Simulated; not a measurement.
# Lattice dynamics of TiO2 (model cell, started as CdI2 type)

Wanted: phonon frequencies of TiO2 (model cell, started as CdI2 type) and what follows from them.

Calculated with an electronic-structure code; DFT r2SCAN, scalar-relativistic, plane waves, PAW.

The structure was built from a prototype and need not be the compound's stable phase.

**1. Set-up**

Symmetry: P-3m1, No. 164, trigonal system. The conventional cell has a = 2.907 Å, b = 2.907 Å, c = 4.710 Å, α = 90.00°, β = 90.00°, γ = 120.00°. Nearest to Ti lie 6 O at 2.05 Å. Nearest to O lie 3 Ti at 2.05 Å. Farther neighbours and most contacts between anions are not listed.

**2. Rough relaxation**

The start is far from rest, so a relaxation with loose tolerances brings it close first.

Contents of input.yaml:

```yaml
crystal:
  lattice:
    - [2.90725, 0.0, 0.0]
    - [-1.45362, 2.51775, 0.0]
    - [0.0, 0.0, 4.70974]
  atoms:
    - { symbol: Ti, position: [0.0, 0.0, 0.0] }
    - { symbol: O, position: [0.333333, 0.666667, 0.25] }
    - { symbol: O, position: [0.666667, 0.333333, 0.75] }
kpoints:
  mp_grid: { grid: [9, 9, 4] }
hamiltonian:
  xc: r2scan
scf:
  occupations: { method: gaussian, width: 0.1 }
output:
  forces: true
  stress: true
  eigenvalues: true
relax:
  adjacent_minimum: "off"
  f_tol: 0.05
  max_steps: 80
  cell: { stress_tol: 0.5 }
```

Launch:

```sh
$ dft run input.yaml --threads 4 --pin off --max-ram 7168MiB --backend cpu --events-out ev --progress --plain --runs-dir out
```

Numbers of over 12 decimals in the logs are rounded to 6 here.

Output:

```text
[...]
F+E_penalty+E_count = -3645.81658820 eV   max|allowed force component| = 1.280e-2 eV/Å   (the final SCF, on the basis selected at the relaxed cell)
  cell:  # Å, volume = 35.9014 Å³
    - [2.975342, -2.954364528542648e-6, 0]
    - [-1.487668, 2.576723, 0]
    - [0, 0, 4.682814]
  atoms:
    - { symbol: Ti, position: [0, 0, 2.1485730160330235e-18] }
    - { symbol: O, position: [0.333333, 0.666667, 0.203527] }
    - { symbol: O, position: [0.666667, 0.333333, 0.796473] }
[key lines of the parts left out:]
SCF converged after 5 iterations
Free energy (F): -3645.816588 eV
Fermi energy:    7.537127 eV
P = ⅓ Tr σ = 0.0930 GPa (0.930 kbar)
```

It took 4.6 s on 4 threads of Arm Neoverse V2, shared host; peak memory 0.43 GiB.

Relaxation path:

| step | energy less that of the first step (eV) | largest force component (eV/Å) | pressure (GPa) | volume (Å³) |
| --- | --- | --- | --- | --- |
| 1 | 0.0000 | 3.9013 | -16.27 | 34.47 |
| 2 | -0.8041 | 0.5562 | -8.88 | 36.55 |
| 3 | -0.8580 | 0.2246 | 1.72 | 35.71 |
| 4 | -0.8606 | 0.0132 | 0.10 | 35.90 |
| 5* | -0.8614 | 0.0128 | 0.09 | 35.90 |

Relaxation steps marked * repeat the geometry before them on a plane-wave basis chosen anew for their cell, so energy and pressure can jump there.

The run keeps the 12 symmetry operations that it works with, so distortions that break them were not tested.

```
conventional cell, symmetrised  before  after  change
                         a (Å)   2.907  2.975  +2.3 %
                         b (Å)   2.907  2.975  +2.3 %
                         c (Å)   4.710  4.683  -0.6 %
              volume (Å³/atom)   11.49  11.97  +4.1 %
```

The atoms that moved most (Å, as changes of fractional coordinates times the final cell):

```csv
atom,dx,dy,dz,length
O2,0.000,0.000,-0.218,0.218
O3,0.000,0.000,0.218,0.218
```

Final coordinates:

```xyz
3
Lattice="2.9753 0.0000 0.0000 -1.4877 2.5767 0.0000 0.0000 0.0000 4.6828" Properties=species:S:1:pos:R:3 pbc="T T T"
Ti    0.0000    0.0000    0.0000
O     0.0000    1.7178    0.9531
O     1.4877    0.8589    3.7297
```

A gap read on the k-mesh alone can miss the band edges.

This step gave:

```
pressure           : 0.09296 GPa
gap on the k-mesh  : 2.948 eV
volume per atom    : 11.97 Å³
direct gap on mesh : 3.188 eV
```

In this step the volume went from 11.49 to 11.97 Å³/atom.

**3. Relaxation**

Harmonic phonons are second derivatives at a point where the forces vanish, and they are wanted at zero stress, so atoms and cell are relaxed first.

Contents of input.yaml:

```yaml
crystal:
  lattice:
    - [2.9753419083, -2.9544e-06, 0.0]
    - [-1.4876683956, 2.5767231547, 0.0]
    - [0.0, 0.0, 4.6828144722]
  atoms:
    - { symbol: Ti, position: [0.0, 0.0, 0.0] }
    - { symbol: O, position: [0.3333333333, 0.6666666667, 0.2035265154] }
    - { symbol: O, position: [0.6666666667, 0.3333333333, 0.7964734846] }
kpoints:
  mp_grid: { grid: [9, 9, 4] }
hamiltonian:
  xc: r2scan
scf:
  occupations: { method: gaussian, width: 0.02 }
output:
  forces: true
  stress: true
  eigenvalues: true
  write_density: true
  write_potential: true
  elf: true
  volumetric_format: npy
relax:
  adjacent_minimum: "off"
  f_tol: 0.005
  max_steps: 80
  cell: { stress_tol: 0.05 }
```

Output:

```text
[...]
Crystal: 3 atoms, lattice volume = 35.901 Å³
Basis set: ecut = 500 eV, 929 PW (Γ), exchange–correlation on 96×96×144 points (64 copies of the dense FFT grid, shifted against one another)
Bands: 16, of which v1, the nominal top of the filled ones, is band 12 counted from 1 (11 counted from 0)
Symmetry: 12 space group operations
[...]
k-points: 43 of 324
[...]
SCF iter   1: F=—  HF=-3645.799750 eV  |F-HF|=—  |Δ(HF+E_count)|=         —  Δρ=2.69e-2  dr2=3.27e-1  dr2_τ=1.98e-1  ethr=1.77e-3  ⟨swp⟩=5.9  Hψ=3577  notcnv=0
[...]
SCF iter   7: F=-3645.816588 eV  HF=-3645.816588 eV  |F-HF|=6.74e-9  |Δ(HF+E_count)|=   1.82e-7  Δρ=1.89e-5  dr2=7.50e-8  dr2_τ=1.70e-8  ethr=4.17e-10  ⟨swp⟩=7.7  Hψ=4931  notcnv=0
SCF 1 converged in 7 iterations: F = -3645.816588 eV  dr2 = 7.50e-8
[...]
relax step   1: F+E_penalty+E_count = -3645.81658817 eV  Δ(F+E_penalty+E_count) = +0.000e0 eV  max|allowed force component| = 1.279e-2 eV/Å  Δτ_max = 0.0000 Å  P = +0.093 GPa  Ω = 35.901 Å³  (7 SCF iters, dr2 threshold 1.00e-7 eV, accepted)
Crystal: 3 atoms, lattice volume = 36.121 Å³
[...]
SCF iter   5: F=-3645.816909 eV  HF=-3645.816910 eV  |F-HF|=1.09e-7  |Δ(HF+E_count)|=   2.29e-7  Δρ=3.14e-5  dr2=2.44e-7  dr2_τ=1.80e-8  ethr=1.25e-9  ⟨swp⟩=8.2  Hψ=4553  notcnv=0
SCF 2 converged in 5 iterations: F = -3645.816909 eV  dr2 = 2.44e-7
relax step   2: F+E_penalty+E_count = -3645.81690944 eV  Δ(F+E_penalty+E_count) = -3.213e-4 eV  max|allowed force component| = 4.781e-4 eV/Å  Δτ_max = 0.0053 Å  P = +0.083 GPa  Ω = 36.121 Å³  energy of the carried Pulay correction = -1.283e-4 eV  (5 SCF iters, dr2 threshold 3.00e-7 eV, accepted)
Crystal: 3 atoms, lattice volume = 36.415 Å³
Basis set: ecut = 500 eV, 941 PW (Γ), exchange–correlation on 96×96×144 points (64 copies of the dense FFT grid, shifted against one another)
[...]
SCF iter   6: F=-3645.816932 eV  HF=-3645.816932 eV  |F-HF|=1.10e-9  |Δ(HF+E_count)|=   4.59e-8  Δρ=2.93e-6  dr2=1.00e-9  dr2_τ=2.62e-10  ethr=3.88e-10  ⟨swp⟩=6.4  Hψ=4170  notcnv=0
SCF 3 converged in 6 iterations: F = -3645.816932 eV  dr2 = 1.00e-9
relax step   3: F+E_penalty+E_count = -3645.81693234 eV  Δ(F+E_penalty+E_count) = -2.290e-5 eV  max|allowed force component| = 6.021e-3 eV/Å  Δτ_max = 0.0077 Å  P = +0.029 GPa  Ω = 36.415 Å³  energy of the carried Pulay correction = -2.990e-4 eV  (6 SCF iters, dr2 threshold 9.31e-8 eV, accepted)
[...]
relax step   4: F+E_penalty+E_count = -3645.81691434 eV  Δ(F+E_penalty+E_count) = +1.800e-5 eV  max|allowed force component| = 2.121e-4 eV/Å  Δτ_max = 0.0009 Å  P = +0.012 GPa  Ω = 36.457 Å³  energy of the carried Pulay correction = -3.234e-4 eV  (5 SCF iters, dr2 threshold 1.44e-8 eV, accepted)
[...]
SCF iter   6: F=-3645.817240 eV  HF=-3645.817240 eV  |F-HF|=2.77e-11  |Δ(HF+E_count)|=   1.27e-9  Δρ=2.50e-7  dr2=1.93e-11  dr2_τ=4.05e-12  ethr=1.00e-12  ⟨swp⟩=5.0  Hψ=3571  notcnv=0
SCF 5 converged in 6 iterations: F = -3645.817240 eV  dr2 = 1.93e-11
relax step   5: F+E_penalty+E_count = -3645.81724022 eV  Δ(F+E_penalty+E_count) = -3.259e-4 eV  max|allowed force component| = 6.314e-5 eV/Å  Δτ_max = 0.0000 Å  P = +0.007 GPa  Ω = 36.457 Å³  stress off target by 1.07e-2 GPa  SCF on the basis re-selected at this cell (its energy is not comparable with the rows above)  (6 SCF iters)
[...]
SCF converged after 6 iterations
Free energy (F): -3645.817240 eV
[...]
Internal energy: -3645.817240 eV  (E = F + TS)
E sigma→0 (E₀):  -3645.817240 eV
Fermi energy:    7.298732 eV
[...]
--- Forces (eV/Å), atoms counted from 1 ---
  atom   1  Ti     0.00000000    -0.00000000     0.00000000
  atom   2  O      0.00000000     0.00000000     0.00006314
  atom   3  O     -0.00000000    -0.00000000    -0.00006314
  max |Σ_I F_I| component: 9.25e-18 eV/Å
--- Stress (GPa, compression-positive) ---
        0.010676       0.000000      -0.000000
        0.000000       0.010676      -0.000000
       -0.000000      -0.000000      -0.000868
  P = ⅓ Tr σ = 0.0068 GPa (0.068 kbar)
--- Band table (eV; the first three rows and the last of 43) ---
  k-point 0: bands = [... 8 lower, 1.8246, 5.4630, 5.4630, 5.5516, 8.7967, 8.7967, 10.5575, 13.1006]
  k-point 1: bands = [... 8 lower, 1.8336, 5.0372, 5.4439, 5.4439, 8.7908, 8.7908, 10.5919, 13.1265]
  k-point 2: bands = [... 8 lower, 2.2532, 4.4354, 5.4249, 5.4249, 8.7847, 8.7847, 10.6168, 13.1524]
  k-point 42: bands = [... 8 lower, 2.8626, 4.2431, 4.2431, 4.4118, 9.0559, 10.1034, 10.1034, 12.5446]
--- Relaxed structure (4 steps of the walk, 4 accepted, 1 SCFs on fresh bases) ---
[...]
cell:  # Å, volume = 36.4573 Å³
    - [2.973748, -2.9527963648210378e-6, 1.5293309287838665e-18]
    - [-1.486871, 2.575342, -3.058661857567763e-18]
    - [2.4069706642238323e-18, -4.169005042830651e-18, 4.760426]
  atoms:
    - { symbol: Ti, position: [0, 0, 0] }
    - { symbol: O, position: [0.333333, 0.666667, 0.200576] }
    - { symbol: O, position: [0.666667, 0.333333, 0.799424] }
```

The job ended after 4.8 s (4 threads; peak memory 0.44 GiB).

Step by step:

```
step  energy less that of the first step (eV)  largest force component (eV/Å)  pressure (GPa)  volume (Å³)
   1                                   0.0000                          0.0128            0.09        35.90
   2                                  -0.0003                          0.0005            0.08        36.12
   3                                  -0.0003                          0.0060            0.03        36.42
   4                                  -0.0003                          0.0002            0.01        36.46
  5*                                  -0.0007                          0.0001            0.01        36.46
```

Relaxation steps marked * repeat the geometry before them on a plane-wave basis chosen anew for their cell, so energy and pressure can jump there.

The run keeps the 12 symmetry operations that it works with, so distortions that break them were not tested.

```
conventional cell, symmetrised  before  after  change
                         a (Å)   2.975  2.974  -0.1 %
                         b (Å)   2.975  2.974  -0.1 %
                         c (Å)   4.683  4.760  +1.7 %
              volume (Å³/atom)   11.97  12.15  +1.5 %
```

The atoms that moved most (Å, as changes of fractional coordinates times the final cell):

| atom | dx | dy | dz | length |
| --- | --- | --- | --- | --- |
| O3 | 0.000 | 0.000 | 0.014 | 0.014 |
| O2 | 0.000 | 0.000 | -0.014 | 0.014 |

The relaxed structure:

```xyz
3
Lattice="2.9737 0.0000 0.0000 -1.4869 2.5753 0.0000 0.0000 0.0000 4.7604" Properties=species:S:1:pos:R:3 pbc="T T T"
Ti    0.0000    0.0000    0.0000
O     0.0000    1.7169    0.9548
O     1.4869    0.8584    3.8056
```

This step gave:

- pressure: 0.006828 GPa
- gap on the k-mesh: 2.972 eV
- volume per atom: 12.15 Å³
- direct gap on mesh: 3.245 eV

Electrostatic potential energy in the ac plane at fractional y = 0.333, with atoms of O within 0.2 Å of it. With pseudopotentials it is smooth inside the atoms' cores, unlike the true potential.

Values in eV, 22 rows by 15 columns, each cell a mean:
```
 -2  -7 -10 -10  -7  -2   3   5   5   2   0   2   5   5   3
  1  -2  -5  -5  -2   1   4   3  -9 -20 -22 -20  -9   3   4
  4   3   1   1   3   4   5  -7 -26 -32 -32 -32 -26  -7   5
  7   6   5   5   6   7   6 -15 -31 -32 -32 -32 -31 -15   6
  9   9   8   8   9   9   7 -13 -30 -32 -32 -32 -30 -13   7
 11  11  10  10  11  11  10  -3 -22 -29 -30 -29 -22  -2  10
 12  12  12  12  12  12  12   8  -3 -14 -17 -14  -3   9  12
 13  13  13  13  13  13  13  12  10   7   5   7  10  12  13
 14  14  14  14  14  14  14  14  13  13  13  13  13  14  14
 14  14  14  14  14  14  14  14  14  14  14  14  14  14  14
 14  14  14  14  14  14  14  14  14  14  14  14  14  14  14
 14  14  14  14  14  14  14  14  14  14  14  14  14  14  14
 14  14  14  14  14  14  14  14  14  14  14  14  14  14  14
 13  13  13  13  13  13  13  13  14  14  14  14  14  13  13
 12  12  12  12  12  12  13  13  13  13  13  13  13  13  13
 11  10  10  10  10  11  12  12  12  12  12  12  12  12  12
  9   8   8   8   9   9  10  11  11  12  11  12  11  11  10
  7   5   5   5   7   7   8  10  10  11  11  11  10   9   8
  5   2   1   1   3   4   6   8   9  10  10  10   9   8   6
  2  -2  -4  -4  -2   2   5   6   8   9   9   9   8   6   4
 -2  -6  -9  -9  -6  -1   3   5   8   8   8   8   8   5   3
 -3  -9 -12 -12  -9  -3   2   5   6   8   9   8   6   5   2
```
Columns run along a (3.0 Å; values clipped at the 3rd and 97th percentile), rows up along c (4.8 Å). Atoms in or near the plane, at fractional coordinates: O at (0.67, 0.80).

ELF in the ac plane at fractional y = 0.333, with atoms of O within 0.2 Å of it. It is the smooth field of the valence electrons, not physical close to the nuclei.

Ten even steps from '_' (0.00) to '@' (0.85):
```
__........__..++##%%%%%%##==..
..__..____..==##@@@@@@@@@@##==
::________::**@@@@%%##%%@@@@**
==..____..==%%@@%%++--++%%@@%%
**::____::**@@@@%%++::++%%@@@@
**::____::**@@@@@@##**##@@@@@@
**::____::**%%@@@@@@@@@@@@@@%%
==..____..==##@@@@@@@@@@@@@@##
::________::++##%%@@@@@@%%##++
____________::++**######**++::
______________..::--==--::..__
______________________________
______________________________
__..::::..____________________
::==++++==::..______________..
++**####**==::______________::
**##%%%%##**--..__________..--
**%%%%%%%%**==::__________::==
**##%%%%##**==::__________::==
==++****++==--..__________..--
::--------::....__________....
....::::....______......____..
__..::::..______..------..____
__..::::..____::==**##**==::__
```
Columns run along a (3.0 Å), rows up along c (4.8 Å). Atoms in or near the plane, at fractional coordinates: O at (0.67, 0.80).

Valence density in the ac plane at fractional y = 0.333, with atoms of O within 0.2 Å of it. It is the smooth field of the valence electrons, not physical close to the nuclei.

Ten steps, logarithmic in the rise over the least value, from '0' (0.0 e/Å³) to '9' (7.6 e/Å³):
```
344443345555543
333333456777654
332233467898764
322223578999875
321123578999875
321123468999864
211112457888754
110011345666543
100001123444321
000000112222211
000000001111100
000000000000000
000000000000000
000000000000000
111111000000000
122221100000001
233332210000012
344443211000112
344443221101122
345543221111123
344443221111122
344443222222222
345543322222223
344443333444333
```
Columns run along a (3.0 Å), rows up along c (4.8 Å). Atoms in or near the plane, at fractional coordinates: O at (0.67, 0.80).

In this step the volume went from 11.97 to 12.15 Å³/atom.

**4. Tight relaxation**

Phonons need a cell at rest on their own settings, so the relaxation is repeated with tight tolerances on forces and stress on the k mesh and occupations of the first response run.

input.yaml, the sections that differ from step 3:

```yaml
crystal:
  lattice:
    - [2.9737475087, -2.9528e-06, 0.0]
    - [-1.4868711972, 2.5753423634, 0.0]
    - [0.0, 0.0, 4.7604259751]
  atoms:
    - { symbol: Ti, position: [0.0, 0.0, 0.0] }
    - { symbol: O, position: [0.3333333333, 0.6666666667, 0.2005761303] }
    - { symbol: O, position: [0.6666666667, 0.3333333333, 0.7994238697] }
scf:
  occupations: { method: fixed }
relax:
  adjacent_minimum: "off"
  f_tol: 0.001
  max_steps: 60
  cell: { stress_tol: 0.01 }
# kpoints, hamiltonian, output: as in step 3
```

Output:

```text
[...]
Crystal: 3 atoms, lattice volume = 36.457 Å³
Basis set: ecut = 500 eV, 941 PW (Γ), exchange–correlation on 96×96×144 points (64 copies of the dense FFT grid, shifted against one another)
Bands: 16, of which v1, the nominal top of the filled ones, is band 12 counted from 1 (11 counted from 0)
Symmetry: 12 space group operations
[...]
k-points: 43 of 324
[...]
--- Relaxed structure (2 steps of the walk, 2 accepted, 1 SCFs on fresh bases) ---
[...]
cell:  # Å, volume = 36.4586 Å³
    - [2.973820, -2.9528434302914345e-6, 0]
    - [-1.486908, 2.575405, 0]
    - [0, 0, 4.760366]
  atoms:
    - { symbol: Ti, position: [0, 0, 0] }
    - { symbol: O, position: [0.333333, 0.666667, 0.200570] }
    - { symbol: O, position: [0.666667, 0.333333, 0.799430] }
[key lines of the parts left out:]
SCF converged after 3 iterations
Free energy (F): -3645.817241 eV
Fermi energy:    5.812278 eV
P = ⅓ Tr σ = 0.0010 GPa (0.010 kbar)
```

Elapsed: 2.7 s, on 4 threads; peak memory 0.43 GiB; 9.7 s of CPU time.

Little changed from the start: no atom moved by 0.005 Å and no cell edge by 0.1 %.

This step gave:

| Quantity | Value |
| --- | --- |
| pressure | 0.001046 GPa |

Valence density in the ac plane at fractional y = 0.000, with atoms of Ti within 0.2 Å of it. It is the smooth field of the valence electrons, not physical close to the nuclei.

Values in e/Å³, 22 rows by 15 columns, each cell a mean:
```
9.3 8.7 6.2 2.9 0.9 0.4 0.3 0.3 0.3 0.3 0.4 0.9 2.9 6.2 8.7
6.6 5.8 3.8 1.7 0.6 0.4 0.4 0.4 0.4 0.4 0.4 0.6 1.7 3.8 5.8
2.8 2.4 1.5 0.7 0.4 0.4 0.4 0.5 0.5 0.4 0.4 0.4 0.7 1.5 2.4
0.7 0.6 0.4 0.3 0.3 0.4 0.5 0.6 0.6 0.5 0.4 0.3 0.3 0.4 0.6
0.2 0.2 0.2 0.2 0.2 0.3 0.4 0.5 0.5 0.4 0.3 0.2 0.2 0.2 0.2
0.1 0.1 0.1 0.1 0.2 0.2 0.3 0.4 0.4 0.3 0.2 0.2 0.1 0.1 0.1
0.0 0.0 0.1 0.1 0.1 0.2 0.2 0.2 0.2 0.2 0.2 0.1 0.1 0.1 0.0
0.0 0.0 0.0 0.0 0.1 0.1 0.1 0.1 0.1 0.1 0.1 0.1 0.0 0.0 0.0
0.0 0.0 0.0 0.0 0.0 0.0 0.1 0.1 0.1 0.1 0.0 0.0 0.0 0.0 0.0
0.0 0.0 0.0 0.0 0.0 0.0 0.0 0.0 0.0 0.0 0.0 0.0 0.0 0.0 0.0
0.0 0.0 0.0 0.0 0.0 0.0 0.0 0.0 0.0 0.0 0.0 0.0 0.0 0.0 0.0
0.0 0.0 0.0 0.0 0.0 0.0 0.0 0.0 0.0 0.0 0.0 0.0 0.0 0.0 0.0
0.0 0.0 0.0 0.0 0.0 0.0 0.1 0.1 0.1 0.1 0.0 0.0 0.0 0.0 0.0
0.0 0.0 0.0 0.0 0.1 0.1 0.1 0.1 0.1 0.1 0.1 0.1 0.0 0.0 0.0
0.0 0.0 0.1 0.1 0.1 0.2 0.2 0.2 0.2 0.2 0.2 0.1 0.1 0.1 0.0
0.1 0.1 0.1 0.1 0.2 0.2 0.3 0.4 0.4 0.3 0.2 0.2 0.1 0.1 0.1
0.2 0.2 0.2 0.2 0.2 0.3 0.4 0.5 0.5 0.4 0.3 0.2 0.2 0.2 0.2
0.7 0.6 0.4 0.3 0.3 0.4 0.5 0.6 0.6 0.5 0.4 0.3 0.3 0.4 0.6
2.6 2.2 1.4 0.7 0.4 0.4 0.5 0.5 0.5 0.4 0.4 0.4 0.7 1.4 2.2
6.3 5.5 3.6 1.6 0.6 0.4 0.4 0.4 0.4 0.4 0.4 0.6 1.6 3.6 5.5
9.1 8.5 6.0 2.8 0.9 0.4 0.3 0.3 0.3 0.3 0.4 0.9 2.8 6.0 8.5
9.9 9.5 7.2 3.5 1.0 0.4 0.3 0.3 0.3 0.3 0.4 1.0 3.5 7.2 9.5
```
Columns run along a (3.0 Å), rows up along c (4.8 Å). Atoms in or near the plane, at fractional coordinates: Ti at (0.00, 0.00).

ELF in the ac plane at fractional y = 0.000, with atoms of Ti within 0.2 Å of it. It is the smooth field of the valence electrons, not physical close to the nuclei.

Values, 22 rows by 15 columns, each cell a mean:
```
0.12 0.30 0.59 0.61 0.27 0.08 0.13 0.19 0.19 0.13 0.08 0.27 0.61 0.59 0.30
0.54 0.59 0.65 0.47 0.17 0.13 0.30 0.42 0.42 0.30 0.13 0.17 0.47 0.66 0.59
0.60 0.58 0.46 0.22 0.12 0.28 0.52 0.62 0.62 0.52 0.28 0.12 0.22 0.46 0.58
0.29 0.25 0.15 0.09 0.20 0.47 0.66 0.71 0.71 0.66 0.47 0.20 0.09 0.15 0.25
0.06 0.05 0.05 0.11 0.32 0.57 0.69 0.73 0.73 0.69 0.57 0.32 0.11 0.05 0.05
0.02 0.03 0.05 0.15 0.37 0.57 0.66 0.70 0.70 0.66 0.57 0.37 0.15 0.05 0.03
0.02 0.02 0.05 0.13 0.31 0.48 0.57 0.61 0.61 0.57 0.47 0.31 0.14 0.05 0.02
0.02 0.02 0.04 0.09 0.19 0.32 0.41 0.45 0.45 0.40 0.31 0.19 0.09 0.04 0.02
0.01 0.01 0.02 0.04 0.08 0.13 0.18 0.20 0.20 0.18 0.13 0.08 0.04 0.02 0.01
0.01 0.00 0.01 0.01 0.02 0.03 0.03 0.04 0.04 0.03 0.03 0.02 0.01 0.01 0.00
0.00 0.01 0.00 0.01 0.01 0.01 0.01 0.01 0.01 0.01 0.01 0.01 0.01 0.00 0.01
0.00 0.00 0.01 0.01 0.02 0.02 0.03 0.03 0.03 0.03 0.02 0.02 0.01 0.01 0.00
0.01 0.01 0.02 0.04 0.07 0.12 0.16 0.18 0.18 0.16 0.12 0.07 0.04 0.02 0.01
0.01 0.02 0.03 0.08 0.18 0.30 0.39 0.43 0.43 0.39 0.30 0.18 0.08 0.03 0.02
0.02 0.02 0.05 0.13 0.30 0.47 0.56 0.60 0.60 0.56 0.47 0.30 0.13 0.05 0.02
0.02 0.02 0.05 0.15 0.37 0.56 0.66 0.69 0.69 0.66 0.56 0.36 0.15 0.05 0.02
0.05 0.04 0.05 0.11 0.33 0.57 0.69 0.73 0.73 0.69 0.58 0.33 0.11 0.05 0.04
0.27 0.23 0.14 0.09 0.21 0.48 0.66 0.72 0.71 0.66 0.48 0.21 0.09 0.14 0.23
0.58 0.55 0.43 0.21 0.12 0.29 0.53 0.63 0.63 0.53 0.29 0.12 0.21 0.43 0.55
0.55 0.60 0.64 0.45 0.16 0.14 0.32 0.44 0.44 0.32 0.14 0.16 0.45 0.64 0.60
0.16 0.32 0.60 0.60 0.26 0.08 0.14 0.21 0.21 0.14 0.08 0.27 0.60 0.60 0.33
0.01 0.11 0.50 0.64 0.32 0.07 0.08 0.12 0.12 0.08 0.07 0.32 0.64 0.50 0.11
```
Columns run along a (3.0 Å), rows up along c (4.8 Å). Atoms in or near the plane, at fractional coordinates: Ti at (0.00, 0.00).

Electrostatic potential energy in the ac plane at fractional y = 0.000, with atoms of Ti within 0.2 Å of it. With pseudopotentials it is smooth inside the atoms' cores, unlike the true potential.

Ten even steps from '0' (-33 eV) to '9' (14 eV):
```
000136788763100
000247888874200
012467888876421
334678888887643
667788899988776
788889999998888
888999999999988
999999999999999
999999999999999
999999999999999
999999999999999
999999999999999
999999999999999
999999999999999
999999999999999
999999999999999
888999999999988
788889999998888
667788999888776
334678888887643
012467888876421
000247888874200
000136788763100
000136788763100
```
Columns run along a (3.0 Å; values clipped at the 3rd and 97th percentile), rows up along c (4.8 Å). Atoms in or near the plane, at fractional coordinates: Ti at (0.00, 0.00).

The largest force component left is 0.35 meV/Å and the pressure is 0.001 GPa, within the tolerances set. The cell now holds 12.15 Å³/atom.

[end of part 1 of 3]

[Logs are printed without paths, hosts, clocks, repeated set-up lines and the standing remarks that a program may print on its own settings, such as how far it seeks lower states.]

[Hosts, paths, dates, database ids (printed as entryN), source tags and the programs' standing remarks are cut or masked in the printed files.]
